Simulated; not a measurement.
# Effective band structure of EuMgAl4Si4 (Eu on 50 % of the Mg sites, one arrangement), part 2 of 4

Wanted: the spectral function A(k,E) of EuMgAl4Si4 (Eu on 50 % of the Mg sites, one arrangement) along the parent's path. Spin–orbit coupling is left out of the bands unless a step names it.

DFT, PBEsol+U, plane-wave PAW, default files, scalar-relativistic.

So far: The starting structure; Relaxing the atoms.

The structure was built from a prototype and need not be the compound's stable phase.

## Step 3: Effective bands

The supercell folds the bands of 4 small cells together. Projecting each state on the small cell's wave vectors undoes that and gives the initial-state part of what angle-resolved photoemission maps, without matrix elements.

Input file input.yaml:

```yaml
crystal:
  lattice:
    - [-4.1199853522, 0.0, 6.896789375]
    - [-4.1199853522, 0.0, -6.896789375]
    - [4.1199853522, -7.1360239565, 0.0]
  atoms:
    - { symbol: Si, position: [0.5296621776, 0.787889159, 0.329460724] }
    - { symbol: Si, position: [0.5296621776, 0.787889159, 0.829460724] }
    - { symbol: Si, position: [0.0487993517, 0.3020568016, 0.3377652305] }
    - { symbol: Si, position: [0.0487993517, 0.3020568016, 0.8377652305] }
    - { symbol: Si, position: [0.4703378224, 0.212110841, 0.170539276] }
    - { symbol: Si, position: [0.4703378224, 0.212110841, 0.670539276] }
    - { symbol: Si, position: [0.9512006483, 0.6979431984, 0.1622347695] }
    - { symbol: Si, position: [0.9512006483, 0.6979431984, 0.6622347695] }
    - { symbol: Al, position: [0.3472091995, 0.9834977905, 0.3326034762] }
    - { symbol: Al, position: [0.3472091995, 0.9834977905, 0.8326034762] }
    - { symbol: Al, position: [0.8557828464, 0.4823408668, 0.3344652995] }
    - { symbol: Al, position: [0.8557828464, 0.4823408668, 0.8344652995] }
    - { symbol: Al, position: [0.6527908005, 0.0165022095, 0.1673965238] }
    - { symbol: Al, position: [0.6527908005, 0.0165022095, 0.6673965238] }
    - { symbol: Al, position: [0.1442171536, 0.5176591332, 0.1655347005] }
    - { symbol: Al, position: [0.1442171536, 0.5176591332, 0.6655347005] }
    - { symbol: Mg, position: [0.5, 0.5, 0.5] }
    - { symbol: Mg, position: [0.5, 0.5, 0.0] }
    - { symbol: Eu, position: [0.0, 0.0, 0.5], spin: 7.0 }
    - { symbol: Eu, position: [0.0, 0.0, 0.0], spin: 7.0 }
magnetization:
  spin_polarized: true
kpoints:
  mp_grid: { grid: [6, 6, 4] }
scf:
  occupations: { method: fermi_dirac, width: 0.05 }
  n_extra_bands: 22
hamiltonian:
  xc: pbesol
  pseudopotentials: { kind: paw }
  hubbard: [{ species: Eu, l: f, u_eff: 6 }]
output:
  forces: true
  stress: true
  efg: { contact_densities: true }
  dos:
    projected:
      site_lists:
        Si1: [0, 1, 4, 5]
        Si3: [2, 3, 6, 7]
        Al9: [8, 9, 12, 13]
        Al11: [10, 11, 14, 15]
        Mg17: [16, 17]
        Eu19: [18, 19]
    de: 0.05
    e_range: [-30, 12]
    method: { smearing: { sigma: 0.1, scheme: gaussian } }
  eigenstates:
    kpoints:
      - [0.0, 0.0, 0.0]
      - [-0.05, -0.05, 0.0]
      - [-0.1, -0.1, 0.0]
      - [-0.15, -0.15, 0.0]
      - [-0.2, -0.2, 0.0]
      - [-0.25, -0.25, 0.0]
      # [... 36 more points ...]
      - [0.13888917, 0.13888917, 0.444445]
      - [0.166667, 0.166667, 0.333334]
    e_range: [-9.0, 4.0]
    unfold: { supercell_matrix: [[-1, 0, 1], [-1, 0, -1], [0, -2, 0]] }
  write_density: true
  write_potential: true
  elf: true
  volumetric_format: npy
```

Command:

```sh
$ dft run input.yaml --threads 4 --pin off --max-ram 12288MiB --backend cpu --events-out ev --progress --plain --runs-dir out
```

Numbers of over 12 decimals in the logs are rounded to 6 here.

The program printed:

```text
[...]
Eu: output.efg is read without spin–orbit coupling, which moves field gradients at and beside such atoms by some per cent and up to a factor of two; PAW files take it under magnetization.noncollinear and magnetization.spin_orbit
[...]
Crystal: 20 atoms, lattice volume = 405.536 Å³
Basis set: ecut = 420 eV, 7941 PW (Γ), exchange–correlation on 108×108×120 points (8 copies of the dense FFT grid, shifted against one another)
Bands: 87, of which v1, the nominal top of the filled ones, is band 55 counted from 1 (54 counted from 0)
Symmetry: 4 space group operations
[...]
k-points: 76 of 144
[...]
SCF iter   1: F=—  HF=-30322.708392 eV  |F-HF|=—  |Δ(HF+E_count)|=         —  Δρ=2.81e-2 (↑2.81e-2 ↓2.19e-2)  dr2=9.04e0  dr2_m=8.88e-1  M=13.913 μB ∫|m|=14.268 μB  β_m=0.30  ethr=3.10e-3  ⟨swp⟩=6.8  Hψ=65300  notcnv=0  defer=1015
[...]
SCF iter  11: F=—  HF=-30323.948436 eV  |F-HF|=—  |Δ(HF+E_count)|=   8.57e-6  Δρ=4.11e-5 (↑4.11e-5 ↓4.73e-6)  dr2=8.31e-6  dr2_m=1.45e-6  M=14.008 μB ∫|m|=14.491 μB  β_m=0.82  ethr=8.44e-9  ⟨swp⟩=2.2  Hψ=21720  notcnv=0  defer=4
Bands: 77, of which v1, the nominal top of the filled ones, is band 55 counted from 1 (54 counted from 0)
[...]
SCF iter   1: F=—  HF=-30323.948538 eV  |F-HF|=—  |Δ(HF+E_count)|=         —  Δρ=1.63e-4 (↑1.63e-4 ↓6.99e-6)  dr2=1.20e-4  dr2_m=2.43e-5  M=14.005 μB ∫|m|=14.489 μB  ethr=1.15e-8  ⟨swp⟩=4.4  Hψ=117920  notcnv=0
iteration 1: the SCF starts in the orbital order of the open f shells that the search before it chose, by its bands or by converging an SCF in each of two, with that order's moments; no other order was found more than 0.2 meV higher (one found slightly lower counts as degenerate)
[...]
SCF iter   2: F=—  HF=-30323.948807 eV  |F-HF|=—  |Δ(HF+E_count)|=         —  Δρ=2.80e-4 (↑2.80e-4 ↓7.05e-5)  dr2=8.28e-4  dr2_m=5.04e-5  M=14.007 μB ∫|m|=14.492 μB  β_m=0.30  ethr=1.15e-8  ⟨swp⟩=4.0  Hψ=30659  notcnv=0
[...]
SCF iter   7: F=-30323.948539 eV  HF=-30323.948539 eV  |F-HF|=7.53e-9  |Δ(HF+E_count)|=   4.90e-8  Δρ=1.02e-6 (↑1.02e-6 ↓9.03e-7)  dr2=2.48e-8  dr2_m=3.45e-10  M=14.005 μB ∫|m|=14.490 μB  ethr=9.09e-11  ⟨swp⟩=11.3  Hψ=88416  notcnv=0
SCF 1 converged in 7 iterations: F = -30323.948539 eV  dr2 = 2.48e-8
[...]
NSCF: frozen V_eff on 44 k-points
SCF converged after 18 iterations (11 of them in the search for the orbital order of the open f shells)
Magnetization: 14.0055 μB (62.0027 up, 47.9973 down)
Absolute magnetization: 14.4918 μB (∫|ρ↑−ρ↓|, with the PAW one-centre terms)
[...]
Per-site moments (μB) at R_I (Å): [(-0.00797136, 1.019173), (-0.00797136, 1.019173), (-0.016300, 1.023933), (-0.016300, 1.023933), (-0.00797136, 1.019173), (-0.00797136, 1.019173), (-0.016300, 1.023933), (-0.016300, 1.023933), (-0.00146669, 1.039295), (-0.00146669, 1.039295), (-0.00483515, 1.019173), (-0.00483515, 1.019173), (-0.00146669, 1.039295), (-0.00146669, 1.039295), (-0.00483515, 1.019173), (-0.00483515, 1.019173), (-0.00370624, 1.196634), (-0.00370624, 1.196634), (6.829671, 1.227824), (6.829671, 1.227824)]
Free energy (F): -30323.948539 eV
[...]
Internal energy: -30323.918779 eV  (E = F + TS)
E sigma→0 (E₀):  -30323.933659 eV
Entropy (-TS):   -0.029760 eV (-1.488 meV/atom)
Fermi energy:    7.392272 eV
[...]
--- Forces (eV/Å), atoms counted from 1 ---
  atom   1  Si    -0.00318477    -0.00191045    -0.01416946
  atom   2  Si    -0.00318477    -0.00191045    -0.01416946
  atom   3  Si    -0.01124944    -0.00654896     0.00124706
  atom   4  Si    -0.01124944    -0.00654896     0.00124706
  atom   5  Si     0.00318477     0.00191045     0.01416946
  atom   6  Si     0.00318477     0.00191045     0.01416946
  atom   7  Si     0.01124944     0.00654896    -0.00124706
  atom   8  Si     0.01124944     0.00654896    -0.00124706
  atom   9  Al    -0.00458350    -0.00259242    -0.00559151
  atom  10  Al    -0.00458350    -0.00259242    -0.00559151
  atom  11  Al     0.00078608     0.00057399    -0.00858054
  atom  12  Al     0.00078608     0.00057399    -0.00858054
  atom  13  Al     0.00458350     0.00259242     0.00559151
  atom  14  Al     0.00458350     0.00259242     0.00559151
  atom  15  Al    -0.00078608    -0.00057399     0.00858054
  atom  16  Al    -0.00078608    -0.00057399     0.00858054
  atom  17  Mg    -0.00000000    -0.00000000     0.00000000
  atom  18  Mg    -0.00000000     0.00000000     0.00000000
  atom  19  Eu     0.00000000    -0.00000000     0.00000000
  atom  20  Eu     0.00000000     0.00000000     0.00000000
  max |Σ_I F_I| component: 6.94e-18 eV/Å
--- Stress (GPa, compression-positive) ---
       -0.733476      -0.549345       0.225782
       -0.549345      -0.130200       0.128501
        0.225782       0.128503       0.066379
  P = ⅓ Tr σ = -0.2658 GPa (-2.658 kbar)
--- PAW observables at the nuclei: V_zz in 10²¹ V/m², potentials from the cell's mean, atoms counted from 1 ---
  atom   1  Si V_zz =    -1.153636   η = 0.8987   by run symmetry: allowed
            electrostatic potential = -1360.271303 V   contact ρ = 12763.109211 e/Å³   contact ρ_s (e/Å³): all electrons -0.175340, valence -0.174526
  atom   2  Si V_zz =    -1.153636   η = 0.8987   by run symmetry: allowed
[...]
atom   3  Si V_zz =    +1.101164   η = 0.3706   by run symmetry: allowed
[...]
atom   4  Si V_zz =    +1.101164   η = 0.3706   by run symmetry: allowed
[...]
atom   5  Si V_zz =    -1.153636   η = 0.8987   by run symmetry: allowed
[...]
atom   6  Si V_zz =    -1.153636   η = 0.8987   by run symmetry: allowed
[...]
atom   7  Si V_zz =    +1.101164   η = 0.3706   by run symmetry: allowed
[...]
atom   8  Si V_zz =    +1.101164   η = 0.3706   by run symmetry: allowed
[...]
atom   9  Al V_zz =    +0.471162   η = 0.9990   by run symmetry: allowed
[...]
atom  10  Al V_zz =    +0.471162   η = 0.9990   by run symmetry: allowed
[...]
atom  11  Al V_zz =    +0.480554   η = 0.5685   by run symmetry: allowed
[...]
atom  12  Al V_zz =    +0.480554   η = 0.5685   by run symmetry: allowed
[...]
atom  13  Al V_zz =    +0.471162   η = 0.9990   by run symmetry: allowed
[...]
atom  14  Al V_zz =    +0.471162   η = 0.9990   by run symmetry: allowed
[...]
atom  15  Al V_zz =    +0.480554   η = 0.5685   by run symmetry: allowed
[...]
atom  16  Al V_zz =    +0.480554   η = 0.5685   by run symmetry: allowed
[...]
atom  17  Mg V_zz =    -0.227254   η = 0.0458   by run symmetry: allowed
[...]
atom  18  Mg V_zz =    -0.227254   η = 0.0458   by run symmetry: allowed
[...]
atom  19  Eu V_zz =    -2.522716   η = 0.7967   by run symmetry: allowed
[...]
atom  20  Eu V_zz =    -2.522716   η = 0.7967   by run symmetry: allowed
[...]
--- Band table (eV; the first three rows and the last of 152) ---
  k-point 0 ↑: bands = [... 51 lower, 5.7443, 6.0724, 6.0947, 6.3410, 6.3993, 6.4257, 6.4785, 6.6203, ... 18 higher]
  k-point 1 ↑: bands = [... 51 lower, 5.7489, 5.8510, 5.8581, 5.9096, 5.9670, 6.4138, 6.4364, 6.5435, ... 18 higher]
  k-point 2 ↑: bands = [... 51 lower, 5.6471, 5.7870, 5.7870, 5.8190, 5.8190, 6.2318, 6.2318, 6.9015, ... 18 higher]
  k-point 75 ↓: bands = [... 51 lower, 8.3575, 9.3614, 9.3614, 9.8630, 9.8630, 10.2850, 10.2850, 10.3291, ... 18 higher]
Occupation matrices written to <dir>
```

Run time: 11 min. Hardware: 4 threads of Intel Xeon Platinum 8259CL at 2.50GHz (Skylake/Cascade Lake), shared host; peak memory 4.5 GiB; 39 min of CPU time.

Numbers from this step:

```
pressure                                       : -0.2658 GPa
zero of energy                                 : Fermi level
share of occupied states in no projected shell : 0.0078 of the occupied states in the window
DOS at the Fermi level                         : 3.642 states/eV/cell
```

A(k,E), total, spin up over k along the path and E. Zero: Fermi level.

Ten even steps from '_' (0.0 eV⁻¹) to '@' (6.6 eV⁻¹), each cell a mean:
```
----......::::..__..____::==------==++--==::..::......::....
::::..________....______....::--::....::..__..........::..::
::......________..__________....::::____::::....::--==--==::
==::..________..........______..----::::______::------..____
==++--..::____..____________..==++==--________....::..______
__..::--..::::____________..::::__..::==--::::..____________
........--....____________..::....::======::..::--==--::....
++--::::--====----------====----====--::====--::::....::----
@@@@@@%%##%%##%%@@%%##%%@@####@@@@%%%%%%%%@@@@@@@@@@@@@@@@@@
__::::------==::::==**--..::----____......--==++++++==--..__
____......__::==::::..::..::..________..::..________..::..__
____..__..........______::..__________..::----________....::
__________..____..______::__..______..______....________::..
______..::::::::..--..--::--________________......________..
____..::..________::++....::..________________......__....__
..::..__..::____::::..::::____......__________........::====
..__________::..________________________________..::::..____
____________________________________________________________
____________________________________________________________
________..::..__....__::::..______________________::::::::__
__..::::____......--==..__..::..______________..::______::==
::..________..::::..__::________..::________::____..::::..__
```
Columns: k along the path (Å⁻¹) from 0 to 4.25 (not evenly spaced); rows upwards: E (eV) from -8.7 to 2.33.

A(k,E), total, spin dn over k along the path and E. Zero: Fermi level.

Ten even steps from '0' (0.0 eV⁻¹) to '9' (4.4 eV⁻¹), each cell a mean:
```
531113320101245457896212111312
131000013000023411111121222344
423200002000101143013334445622
221100011221000123320013575000
974132120000001698510000111000
024611300000013302375320000010
112263100000022112664223474201
642011331001332366424402313145
013313224334204210113672001331
020334522453122200111137865300
002021453223231100033300002121
001022122000310000023550000212
000112002001412000100022000033
000232333435250000100012200001
102320000383122011000002122221
121013112313200211000001322466
100001220000000010000000133100
000000000000000000000000000000
000000000000000000000000000000
000033212113320000000000133331
123200221461013320000002200036
210000233102000022100141023420
```
Columns: k along the path (Å⁻¹) from 0 to 4.25 (not evenly spaced); rows upwards: E (eV) from -8.7 to 2.33.

Peaks of A(k,E) at the labelled points: for each region the eleven nearest the zero at most, each over 6 % of that point's highest, and the highest may be left out; weight and spread sum the levels within three half widths or 0.3 eV, so near peaks share levels. Peaks of the spectral function, the first 40 of 65 rows:

| point | weight on | E (eV) | A (1/eV) | weight near the peak | rms spread of levels (eV) |
| --- | --- | --- | --- | --- | --- |
| Γ | total | -1.86 | 12.83 | 3.424 | 0.08 |
| Γ | total | -1.3 | 22.22 | 3.942 | 0.044 |
| Γ | total | -0.96 | 2.169 | 0.41 | 0.064 |
| Γ | total | 0.04 | 8.43 | 3.803 | 0.141 |
| Γ | total | 0.3 | 15.6 | 4.691 | 0.139 |
| Γ | total | 0.48 | 8.868 | 4.314 | 0.124 |
| Γ | total | 0.72 | 3.179 | 2.308 | 0.217 |
| Γ | total | 0.96 | 6.204 | 2.12 | 0.146 |
| Γ | total | 1.08 | 5.472 | 1.807 | 0.092 |
| Γ | total | 1.42 | 4.377 | 1.408 | 0.125 |
| Γ | total | 1.48 | 4.945 | 1.209 | 0.093 |
| M | total | -1.84 | 10.77 | 3.382 | 0.103 |
| M | total | -1.72 | 6.152 | 3.382 | 0.103 |
| M | total | -1.28 | 7.087 | 1.804 | 0.055 |
| M | total | -1.2 | 7.171 | 1.804 | 0.055 |
| M | total | -0.82 | 1.42 | 0.195 | 0.061 |
| M | total | -0.44 | 4.132 | 2.144 | 0.095 |
| M | total | -0.24 | 6.366 | 2.144 | 0.095 |
| M | total | -0.2 | 6.355 | 2.144 | 0.095 |
| M | total | 1.74 | 2.551 | 0.744 | 0.116 |
| M | total | 1.96 | 3.107 | 1.558 | 0.177 |
| M | total | 2.08 | 3.087 | 1.2 | 0.102 |
| K | total | -2.52 | 11.07 | 3.039 | 0.088 |
| K | total | -2.34 | 6.391 | 4.553 | 0.164 |
| K | total | -2.18 | 10.13 | 3.109 | 0.14 |
| K | total | -2 | 5.77 | 4.515 | 0.183 |
| K | total | -1.82 | 9.868 | 3.487 | 0.107 |
| K | total | -1.44 | 2.949 | 1.622 | 0.165 |
| K | total | -1.3 | 2.884 | 0.692 | 0.067 |
| K | total | 0.6 | 5.33 | 1.332 | 0.044 |
| K | total | 0.68 | 5.227 | 1.332 | 0.044 |
| K | total | 1.5 | 1.293 | 0.352 | 0.094 |
| A | total | -2.16 | 2.978 | 1.775 | 0.161 |
| A | total | -1.92 | 9.379 | 3.944 | 0.132 |
| A | total | -1.84 | 11.13 | 3.618 | 0.101 |
| A | total | -1.72 | 6.286 | 3.618 | 0.101 |
| A | total | -1 | 12.71 | 4.021 | 0.12 |
| A | total | -0.82 | 11.79 | 3.805 | 0.096 |
| A | total | -0.28 | 15.02 | 3.856 | 0.066 |
| A | total | 0.76 | 11.2 | 1.935 | 0.016 |

The DOS has structure finer than the step of the table below, so its rows give means over 1 eV, whole bins alone (the curve runs from -20.9 to 2.08 eV). Peaks (eV: height): total -19.0: 24.9, -16.8: 23.8, -7.6: 14.2, -1.8: 46.9; Si 3p -5.6: 3.72, -4.8: 3.58, -1.9: 6.57, -0.9: 8.00; Al 3p -8.7: 2.41, -7.6: 4.83, -2.4: 4.22, 1.3: 2.87; Eu 4f -1.8: 36.1; Si 3s -8.7: 3.49, -7.6: 7.95, -4.4: 1.27.

* holds the states left over by the projection beside any projected weight of its own, shared among the starred shells. The DOS by E, zero at the Fermi level; means over each step; 7 of 12 lines; values in states/eV/cell:

| E (eV) | total | Si 3p | Al 3p | Eu 4f | Si 3s | Al 3s | Eu 5d |
| --- | --- | --- | --- | --- | --- | --- | --- |
| -20 | 0 | 0 | 0 | 0 | 0 | 0 | 0 |
| -19 | 6.00 | 0.0997 | 0.0502 | 1.8e-4 | 0.0242 | 0.00638 | 0.00610 |
| -18 | 0 | 0 | 0 | 0 | 0 | 0 | 0 |
| -17 | 5.96 | 0.138 | 0.0729 | 1.6e-4 | 0.0413 | 0.0110 | 0.00834 |
| -16 | 0.0407 | 5.6e-4 | 1.2e-4 | 0 | 4.3e-5 | 1.1e-5 | 4.7e-5 |
| -15 | 0 | 0 | 0 | 0 | 0 | 0 | 0 |
| -14 | 0 | 0 | 0 | 0 | 0 | 0 | 0 |
| -13 | 0 | 0 | 0 | 0 | 0 | 0 | 0 |
| -12 | 0 | 0 | 0 | 0 | 0 | 0 | 0 |
| -11 | 0.160 | 0.00899 | 0.0105 | 0 | 0.0560 | 0.0547 | 8.5e-4 |
| -10 | 2.75 | 0.255 | 0.477 | 8.6e-4 | 0.939 | 0.803 | 0.0735 |
| -9 | 4.95 | 0.410 | 1.30 | 0.00313 | 1.88 | 0.945 | 0.201 |
| -8 | 7.67 | 0.234 | 2.43 | 0.0102 | 3.96 | 0.411 | 0.340 |
| -7 | 0.457 | 0.00545 | 0.155 | 7.7e-4 | 0.264 | 0.00461 | 0.0168 |
| -6 | 2.90 | 1.28 | 0.347 | 0.00368 | 0.108 | 0.892 | 0.160 |
| -5 | 6.99 | 3.00 | 0.957 | 0.0275 | 0.692 | 1.55 | 0.387 |
| -4 | 7.13 | 2.99 | 1.62 | 0.0758 | 0.901 | 0.833 | 0.346 |
| -3 | 9.05 | 4.32 | 2.90 | 0.257 | 0.366 | 0.410 | 0.429 |
| -2 | 23.4 | 5.87 | 3.04 | 12.5 | 0.351 | 0.330 | 0.885 |
| -1 | 10.3 | 6.01 | 1.67 | 1.03 | 0.245 | 0.172 | 0.722 |
| 0 | 3.74 | 1.81 | 0.584 | 0.0679 | 0.163 | 0.349 | 0.470 |
| 1 | 8.17 | 1.21 | 1.98 | 0.0406 | 0.550 | 1.47 | 1.37 |

Sums over each group's atoms; a table of it gives point samples, which can step over narrow peaks. The DOS of the group by E, zero at the Fermi level; 7 of 13 lines; values in states/eV:

| E (eV) | Eu19: Eu 4f | Si1: Si 3p | Si3: Si 3p | Al11: Al 3p | Al9: Al 3p | Si1: Si 3s | Si3: Si 3s |
| --- | --- | --- | --- | --- | --- | --- | --- |
| -20 | 0 | 0 | 0 | 0 | 0 | 0 | 0 |
| -19 | 4.6e-4 | 0.0878 | 0.180 | 0.0488 | 0.0861 | 0.0209 | 0.0436 |
| -18 | 0 | 0 | 0 | 0 | 0 | 0 | 0 |
| -17 | 1.5e-4 | 0.0497 | 0.124 | 0.0380 | 0.0631 | 0.0142 | 0.0444 |
| -16 | 0 | 0 | 0 | 0 | 0 | 0 | 0 |
| -15 | 0 | 0 | 0 | 0 | 0 | 0 | 0 |
| -14 | 0 | 0 | 0 | 0 | 0 | 0 | 0 |
| -13 | 0 | 0 | 0 | 0 | 0 | 0 | 0 |
| -12 | 0 | 0 | 0 | 0 | 0 | 0 | 0 |
| -11 | 0 | 1.7e-5 | 2.6e-5 | 1.0e-5 | 1.2e-5 | 1.8e-4 | 2.0e-4 |
| -10 | 9.6e-4 | 0.132 | 0.167 | 0.265 | 0.285 | 0.454 | 0.602 |
| -9 | 0.00226 | 0.153 | 0.176 | 0.539 | 0.518 | 0.827 | 0.663 |
| -8 | 0.00754 | 0.114 | 0.0844 | 1.14 | 0.743 | 1.28 | 1.84 |
| -7 | 0 | 0 | 0 | 0 | 0 | 0 | 0 |
| -6 | 0.00132 | 0.374 | 0.267 | 0.0909 | 0.0828 | 0.0340 | 0.0208 |
| -5 | 0.0248 | 1.45 | 1.52 | 0.472 | 0.508 | 0.370 | 0.333 |
| -4 | 0.0670 | 1.28 | 1.58 | 0.879 | 0.744 | 0.415 | 0.453 |
| -3 | 0.193 | 2.61 | 2.04 | 1.61 | 1.58 | 0.169 | 0.159 |
| -2 | 16.9 | 2.96 | 3.32 | 1.66 | 1.32 | 0.233 | 0.0929 |
| -1 | 0.758 | 3.77 | 3.26 | 0.775 | 1.02 | 0.140 | 0.137 |
| 0 | 0.0553 | 0.823 | 0.852 | 0.289 | 0.254 | 0.0604 | 0.106 |
| 1 | 0.0408 | 0.664 | 0.628 | 0.849 | 1.16 | 0.359 | 0.208 |

Simulated valence spectra by photon energy, shown to 13 eV, since a deeper line would dwarf them at some energies; the 100 % can be that line's tail at the edge; this run's widths, added to any smearing of the DOS itself: Gaussian 0.1 eV, Lorentzian 0.05 eV plus 0.05 an eV of depth. The intensity by binding energy, zero at the Fermi level; values in % of the maximum within 13 eV:

| binding energy (eV) | 21.2 eV | 150 eV | 1486.7 eV | 5950 eV |
| --- | --- | --- | --- | --- |
| -1.0 | 0.577 | 0.190 | 0.219 | 0.538 |
| -0.5 | 0.960 | 0.288 | 0.324 | 0.717 |
| 0.0 | 11.4 | 0.935 | 1.26 | 3.82 |
| 0.5 | 24.2 | 2.72 | 3.06 | 7.16 |
| 1.0 | 42.1 | 6.90 | 7.40 | 14.0 |
| 1.5 | 58.1 | 28.9 | 29.5 | 35.0 |
| 2.0 | 78.7 | 60.5 | 60.9 | 64.5 |
| 2.5 | 38.7 | 7.60 | 8.21 | 15.7 |
| 3.0 | 26.9 | 3.31 | 3.84 | 10.5 |
| 3.5 | 17.6 | 2.02 | 2.68 | 9.55 |
| 4.0 | 20.5 | 1.80 | 2.89 | 12.6 |
| 4.5 | 22.2 | 1.74 | 3.12 | 14.9 |
| 5.0 | 21.5 | 1.48 | 2.81 | 13.9 |
| 5.5 | 20.5 | 1.34 | 2.59 | 12.9 |
| 6.0 | 8.12 | 0.556 | 1.10 | 5.63 |
| 6.5 | 2.79 | 0.247 | 0.549 | 3.11 |
| 7.0 | 3.56 | 0.315 | 0.836 | 5.06 |
| 7.5 | 14.1 | 1.15 | 3.40 | 20.8 |
| 8.0 | 16.2 | 1.26 | 3.78 | 23.2 |
| 8.5 | 13.2 | 1.08 | 3.18 | 19.6 |
| 9.0 | 11.1 | 0.862 | 2.53 | 15.7 |
| 9.5 | 8.30 | 0.659 | 1.95 | 12.2 |
| 10.0 | 6.09 | 0.532 | 1.62 | 10.5 |
| 10.5 | 3.10 | 0.309 | 0.990 | 6.83 |
| 11.0 | 1.16 | 0.123 | 0.433 | 3.44 |
| 11.5 | - | 0.0743 | 0.304 | 2.77 |
| 12.0 | - | 0.0570 | 0.276 | 2.79 |
| 12.5 | - | 0.0492 | 0.285 | 3.10 |

(Continued in part 3 of 4.)

[Logs are printed without paths, hosts, clocks, repeated set-up lines and the standing remarks that a program may print on its own settings, such as how far it seeks lower states.]

[Hosts, paths, dates, database ids (printed as entryN), source tags and the programs' standing remarks are cut or masked in the printed files.]

[Maps of the electrostatic potential energy from the program leave out the sawtooth potential of an applied field or a dipole correction, so their vacuum need not be flat; work functions include it.]
